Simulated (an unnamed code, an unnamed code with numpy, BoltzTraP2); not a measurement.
## Strain and the band edges of Sr2TeS (invented, started as CuAu-ordered zincblende)

Aim: how do the band edges of Sr2TeS (invented, started as CuAu-ordered zincblende) move and split under small strains? The cell was relaxed beforehand at this level; its volume lies 29.3 % under that of the starting entry.

Method: DFT PBEsol, scalar-relativistic, plane waves, PAW, in the unnamed code.

Most raw output is cut from this account.

**1. The starting structure**

It takes space group P-4m2 (No. 115, tetragonal). The conventional cell has a = 5.568 Å, b = 5.568 Å, c = 4.410 Å, α = 90.00°, β = 90.00°, γ = 90.00°. S has 4 Sr at 2.83 Å nearest. Te has 8 Sr at 3.28 to 3.87 Å nearest. Nearest to Sr lie 2 S at 2.83 Å and 4 Te at 3.28 to 3.87 Å. Farther neighbours and most contacts between anions are not listed.

**2. Tighter thresholds**

The runs that follow take small differences, which need a base closer to rest than an ordinary relaxation gives.

The input, input.yaml:

```yaml
crystal:
  lattice:
    - [5.5682821065, 0.0, 0.0]
    - [0.0, 5.5682821065, 0.0]
    - [0.0, 0.0, 4.4103112971]
  atoms:
    - { symbol: S, position: [0.0, 0.0, 0.0] }
    - { symbol: Te, position: [0.5, 0.5, 0.5] }
    - { symbol: Sr, position: [0.0, 0.5, 0.1087003274] }
    - { symbol: Sr, position: [0.5, 0.0, 0.8912996726] }
kpoints:
  mp_grid: { grid: [6, 6, 6] }
hamiltonian:
  xc: pbesol
scf:
  occupations: { method: fixed }
output:
  forces: true
  stress: true
  eigenvalues: true
relax:
  adjacent_minimum: "off"
  f_tol: 0.001
  max_steps: 60
  cell: { stress_tol: 0.01 }
```

Started as:

```bash
> dft run input.yaml --threads 2 --pin off --max-ram 5120MiB --backend cpu --events-out ev --progress --plain --runs-dir out
```

Run time: 15 s. Hardware: 2 threads of Arm Neoverse V2, shared host; peak memory 0.43 GiB.

Little changed from the start: no atom moved by 0.005 Å and no cell edge by 0.1 %.

Numbers from this step:

```
free energy                         : -14777.6533 eV
pressure                            : 0.005310 GPa
energy per atom                     : -3694.4133 eV
volume per atom                     : 34.19 Å³
VBM k                               : 0, 0, 0
CBM k                               : 0, 0, 0
gap on the ground-state mesh        : 2.005 eV
direct gap on the ground-state mesh : 2.005 eV
```

**3. Effective masses**

The curvature is taken from levels at small steps around each extremum, in 13 directions and at two step lengths.

input.yaml, the sections that differ from step 2:

```yaml
scf:
  occupations: { method: gaussian, width: 0.01 }
  n_extra_bands: 10
output:
  eigenvalues: true
  eigenstates:
    kpoints:
      - [0.0, 0.0, 0.0]
      - [0.007089757, 0.0, 0.0]
      - [0.0, 0.007089757, 0.0]
      - [0.0, 0.0, 0.005615383]
      - [0.005013215, 0.005013215, 0.0]
      - [0.005013215, -0.005013215, 0.0]
      - [0.005013215, 0.0, 0.003970675]
      - [0.005013215, 0.0, -0.003970675]
      [... 204 more points cut here ...]
checkpoint:
  read: start.run
  write: ck
  compress: false
  write_wavefunctions: false
  write_every: 100000
# crystal, kpoints, hamiltonian: as in step 2
# relax: removed
```

The job ended after 44 s (2 threads; peak memory 0.65 GiB).

Numbers from this step:

| Item | Value |
| --- | --- |
| gap | 2.005 eV |
| least direct gap at the extrema | 2.005 eV |

Principal masses from central differences at 0.008 and 0.03 1/Å; none where several bands meet, where no mass tensor could be fitted or where the gap at the point is too small for a parabola. Band extrema:

```csv
band,point,k1,k2,k3,valleys in the zone,degeneracy,E - E_VBM (eV),direct gap there (eV),m1 (m_e),m2 (m_e),m3 (m_e),DOS mass of one valley (m_e),conductivity mass (m_e),non-parabolicity (1/eV)
conduction,Γ,0,0,0,1,1,2.005,2.005,0.346,0.346,0.361,0.351,0.351,-
conduction,A,-0.5,-0.5,-0.5,1,2,2.981,4.21,-,-,-,-,-,-
valence,Γ,0,0,0,1,1,0,2.005,-,-,-,-,-,-
valence,R,0,-0.5,-0.5,2,1,-0.4169,3.593,0.947,1.15,2.68,1.43,1.3,-
```

The refined gap is 2.005 eV, within a few meV of the value on the ground-state mesh. Spin–orbit coupling is left out, and with these heavy atoms it can move the edges and change the masses.

**4. Strained cell: uniform, +0.5 %**

Uniform scaling of the cell gives the volume potentials and the stiffness against it.

The cell differs from the one that the last finished run ended in (a 5.568 → 5.596 Å, b 5.568 → 5.596 Å, c 4.410 → 4.432 Å).

The input, input.yaml:

```yaml
crystal:
  lattice:
    - [5.596123517, 0.0, 0.0]
    - [0.0, 5.596123517, 0.0]
    - [0.0, 0.0, 4.4323628536]
  atoms:
    - { symbol: S, position: [0.0, 0.0, 0.0] }
    - { symbol: Te, position: [0.5, 0.5, 0.5] }
    - { symbol: Sr, position: [0.0, 0.5, 0.1087003274] }
    - { symbol: Sr, position: [0.5, 0.0, 0.8912996726] }
kpoints:
  mp_grid: { grid: [4, 4, 6] }
hamiltonian:
  xc: pbesol
scf:
  occupations: { method: gaussian, width: 0.01 }
  n_extra_bands: 7
output:
  forces: true
  stress: true
  eigenvalues: true
  eigenstates: { kpoints: [[0.0, 0.0, 0.0], [0.0, 0.0, 0.0]] }
  write_potential: true
  volumetric_format: npy
relax:
  adjacent_minimum: "off"
  f_tol: 0.002
  max_steps: 30
```

Elapsed: 14 s, on 2 threads; peak memory 0.4 GiB.

No atom moved by 0.005 Å in the relaxation.

From the run's Fermi level; bands 1 to 21 are filled. Levels at the listed points:

```csv
k1,k2,k3,band 19 (eV),band 20 (eV),band 21 (eV),band 22 (eV),band 23 (eV),band 24 (eV)
0,0,0,-1.456,-1.456,-0.997,0.997,1.404,1.658
0,0,0,-1.456,-1.456,-0.997,0.997,1.404,1.658
```

The pressure is -0.54 GPa.

**5. Strained cell: uniform, -0.5 %**

The same strain reversed: the difference of the two runs gives the linear term.

The cell differs from the one that the last finished run ended in (a 5.596 → 5.540 Å, b 5.596 → 5.540 Å, c 4.432 → 4.388 Å).

Changes to input.yaml since step 4:

```diff
@@ -2,5 +2,5 @@
   lattice:
-    - [5.596123517, 0.0, 0.0]
-    - [0.0, 5.596123517, 0.0]
-    - [0.0, 0.0, 4.4323628536]
+    - [5.540440696, 0.0, 0.0]
+    - [0.0, 5.540440696, 0.0]
+    - [0.0, 0.0, 4.3882597406]
   atoms:
```

Elapsed: 13 s, on 2 threads; peak memory 0.39 GiB.

No atom moved by 0.005 Å in the relaxation.

From the run's Fermi level; bands 1 to 21 are filled. Levels at the listed points:

```csv
k1,k2,k3,band 19 (eV),band 20 (eV),band 21 (eV),band 22 (eV),band 23 (eV),band 24 (eV)
0,0,0,-1.454,-1.454,-1.006,1.006,1.345,1.678
0,0,0,-1.454,-1.454,-1.006,1.006,1.345,1.678
```

The pressure is 0.58 GPa.

**6. Strained cell: along x, +0.5 %**

A stretch along x gives the potentials and stresses for that axis.

The cell differs from the one that the last finished run ended in (a 5.540 → 5.596 Å, b 5.540 → 5.568 Å, c 4.388 → 4.410 Å).

Changes to input.yaml since step 5:

```diff
@@ -2,5 +2,5 @@
   lattice:
-    - [5.540440696, 0.0, 0.0]
-    - [0.0, 5.540440696, 0.0]
-    - [0.0, 0.0, 4.3882597406]
+    - [5.596123517, 0.0, 0.0]
+    - [0.0, 5.5682821065, 0.0]
+    - [0.0, 0.0, 4.4103112971]
   atoms:
```

Wall time 25 s (2 threads); peak memory 0.43 GiB; 50 s of CPU time.

Step by step:

```csv
step,energy less that of the first step (eV),largest force component (eV/Å)
1,0.0000,0.0252
2,-0.0004,0.0171
3,-0.0009,0.0071
4,-0.0009,0.0007
```

Forces are held to the 4 operations that the run works with; a distortion that breaks them can't arise in this run.

The atoms that moved most (Å):

```csv
atom,dx,dy,dz,length
S1,0.000,0.000,-0.037,0.037
Sr4,0.000,0.000,0.025,0.025
Sr3,0.000,0.000,0.016,0.016
```

Final coordinates:

```xyz
4
Lattice="5.5961 0.0000 0.0000 0.0000 5.5683 0.0000 0.0000 0.0000 4.4103" Properties=species:S:1:pos:R:3 pbc="T T T"
S     0.0000    0.0000   -0.0373
Te    2.7981    2.7841    2.2017
Sr    0.0000    2.7841    0.4956
Sr    2.7981    0.0000    3.9555
```

From the run's Fermi level; bands 1 to 21 are filled. Levels at the listed points:

```csv
k1,k2,k3,band 19 (eV),band 20 (eV),band 21 (eV),band 22 (eV),band 23 (eV),band 24 (eV)
0,0,0,-1.469,-1.437,-0.9905,0.9905,1.376,1.63
0,0,0,-1.469,-1.437,-0.9905,0.9905,1.376,1.63
```

The relaxation ends 0.2 meV an atom lower, with a largest force component of 6.9e-4 eV/Å.

**7. Strained cell: along x, -0.5 %**

The cell differs from the one that the last finished run ended in (a 5.596 → 5.540 Å).

Changes to input.yaml since step 6:

```diff
@@ -2,3 +2,3 @@
   lattice:
-    - [5.596123517, 0.0, 0.0]
+    - [5.540440696, 0.0, 0.0]
     - [0.0, 5.5682821065, 0.0]
```

Run time: 30 s. Hardware: 2 threads; peak memory 0.43 GiB; 59 s of CPU time.

Step by step:

```csv
step,energy less that of the first step (eV),largest force component (eV/Å)
1,0.0000,0.0262
2,-0.0005,0.0182
3,-0.0010,0.0104
4,-0.0010,0.0004
5,-0.0010,0.0004
```

Forces are held to the 4 operations that the run works with; a distortion that breaks them can't arise in this run.

The atoms that moved most (Å):

```csv
atom,dx,dy,dz,length
S1,0.000,0.000,0.041,0.041
Sr4,0.000,0.000,-0.024,0.024
Sr3,0.000,0.000,-0.019,0.019
```

The relaxed structure:

```
S Te Sr
1.0
     5.54044    0.00000    0.00000
     0.00000    5.56828    0.00000
     0.00000    0.00000    4.41031
S Te Sr
1 1 2
Direct
  0.00000 0.00000 0.00921
  0.50000 0.50000 0.50062
  0.00000 0.50000 0.10434
  0.50000 0.00000 0.88583
```

From the run's Fermi level; bands 1 to 21 are filled. Levels at the listed points:

```csv
k1,k2,k3,band 19 (eV),band 20 (eV),band 21 (eV),band 22 (eV),band 23 (eV),band 24 (eV)
0,0,0,-1.476,-1.438,-1.015,1.015,1.372,1.656
0,0,0,-1.476,-1.438,-1.015,1.015,1.372,1.656
```

The relaxation ends 0.3 meV an atom lower, with a largest force component of 4.2e-4 eV/Å.

**8. Strained cell: along z, +0.5 %**

A stretch along z gives the potentials and stresses for that axis.

The cell differs from the one that the last finished run ended in (a 5.540 → 5.568 Å, c 4.410 → 4.432 Å).

Changes to input.yaml since step 7:

```diff
@@ -2,5 +2,5 @@
   lattice:
-    - [5.540440696, 0.0, 0.0]
+    - [5.5682821065, 0.0, 0.0]
     - [0.0, 5.5682821065, 0.0]
-    - [0.0, 0.0, 4.4103112971]
+    - [0.0, 0.0, 4.4323628536]
   atoms:
```

Run time: 13 s. Hardware: 2 threads; peak memory 0.4 GiB; 26 s of CPU time.

From the run's Fermi level; bands 1 to 21 are filled. Levels at the listed points:

```csv
k1,k2,k3,band 19 (eV),band 20 (eV),band 21 (eV),band 22 (eV),band 23 (eV),band 24 (eV)
0,0,0,-1.461,-1.461,-1.022,1.022,1.4,1.679
0,0,0,-1.461,-1.461,-1.022,1.022,1.4,1.679
```

**9. Strained cell: along z, -0.5 %**

The opposite sign, so that central differences cancel the even orders.

The cell differs from the one that the last finished run ended in (c 4.432 → 4.388 Å).

Changes to input.yaml since step 8:

```diff
@@ -4,3 +4,3 @@
     - [0.0, 5.5682821065, 0.0]
-    - [0.0, 0.0, 4.4323628536]
+    - [0.0, 0.0, 4.3882597406]
   atoms:
```

Run time: 14 s. Hardware: 2 threads; peak memory 0.39 GiB.

From the run's Fermi level; bands 1 to 21 are filled. Levels at the listed points:

```csv
k1,k2,k3,band 19 (eV),band 20 (eV),band 21 (eV),band 22 (eV),band 23 (eV),band 24 (eV)
0,0,0,-1.451,-1.451,-0.9822,0.9822,1.348,1.64
0,0,0,-1.451,-1.451,-0.9822,0.9822,1.348,1.64
```

**10. Deformation potentials**

Levels of different cells share no zero. Differences between bands need none; single edges are taken against the potential at the nuclei and a deep semicore band.

This step: DFT PBEsol, scalar-relativistic, plane waves, PAW (unnamed code with numpy post-processing).

Numbers from this step:

- modulus for uniform scaling (Voigt): 37.2 GPa
- conduction volume potential: -1.187 eV, from the deepest semicore band
- valence volume potential: -0.613 eV, from the deepest semicore band
- longitudinal constants: 13.2, 13.2, 27.7 GPa, along x, y and z of the run's Cartesian frame, ions relaxed
- effective acoustic potentials: 2.51, 4.38 eV, electrons and holes, as the scattering model takes them: the volume part, with a shear part where a uniaxial potential or b and d were obtained; below cubic symmetry the r.m.s. over the strain directions that were run, each counted once
- bulk modulus: 24.2 GPa
- volume deformation potential of the gap: -0.573 eV, dE_gap/dlnV
- pressure coefficient of the gap: -210.1 meV/GPa

Central differences at +-0.005; hydro per unit volume strain; mean over a degenerate set; potential at the nuclei: smooth potential under a Gaussian of 0.2 Å, mean over atoms; neither reference gives absolute potentials. Deformation, by row:

```csv
strain,band,point,kx (Å⁻¹),ky (Å⁻¹),kz (Å⁻¹),"dE/d(strain), from the electrostatic potential at the nuclei (eV)",the same from the deepest semicore band (eV),lowest branch less the mean (eV),highest branch less the mean (eV)
hydro,conduction,Γ,0,0,0,1.067,-1.187,-,-
hydro,valence,Γ,0,0,0,1.64,-0.613,-,-
xx,conduction,Γ,0,0,0,-0.285,-2.834,-,-
xx,valence,Γ,0,0,0,4.544,1.995,-,-
zz,conduction,Γ,0,0,0,3.813,2.149,-,-
zz,valence,Γ,0,0,0,-4.195,-5.859,-,-
```

One per cent more volume, by uniform scaling, moves the gap of 2.01 eV by -6 meV.

**11. Outcome**

```yaml
modulus_for_uniform_scaling_voigt: 37.2 GPa
conduction_volume_potential: -1.187 eV, from the deepest semicore band
valence_volume_potential: -0.613 eV, from the deepest semicore band
longitudinal_constants: 13.2, 13.2, 27.7 GPa, along x, y and z of the run's Cartesian frame, ions relaxed
effective_acoustic_potentials: 2.51, 4.38 eV, electrons and holes, as the scattering model takes them: the volume part, with a shear part where a uniaxial potential or b and d were obtained; below cubic symmetry the r.m.s. over the strain directions that were run, each counted once
bulk_modulus: 24.2 GPa
volume_deformation_potential_of_the_gap: -0.573 eV, dE_gap/dlnV
pressure_coefficient_of_the_gap: -210.1 meV/GPa
```

The gap changes by -0.57 eV per unit of uniform volume strain, and by -210 meV per GPa of hydrostatic pressure. Uniform shrinking of the cell opens the gap. Pressure strains the axes unevenly, the soft one most, so the pressure coefficient follows from the strain along each axis and is not the volume potential over the bulk modulus. Differences between bands need no reference. Shifts of a single edge depend on the reference, and neither one used here is absolute. Spin–orbit coupling is left out, which can shift and split bands of the heavier elements. The structure was built on a prototype and is not known to exist; its stability against other structures was not tested. An elastic constant combination is negative: this structure is mechanically unstable. Below cubic symmetry pressure strains the axes unequally, so the pressure coefficient is built from the potentials along the axes and differs from −a/B.

[Launcher and loader lines and one remark on files are left out of these logs.]

[Logs are printed without paths, hosts, clocks, repeated set-up lines and the standing remarks that a program may print on its own settings, such as how far it seeks lower states.]

[Hosts, paths, dates, database ids (printed as entryN), source tags and the programs' standing remarks are cut or masked in the printed files.]
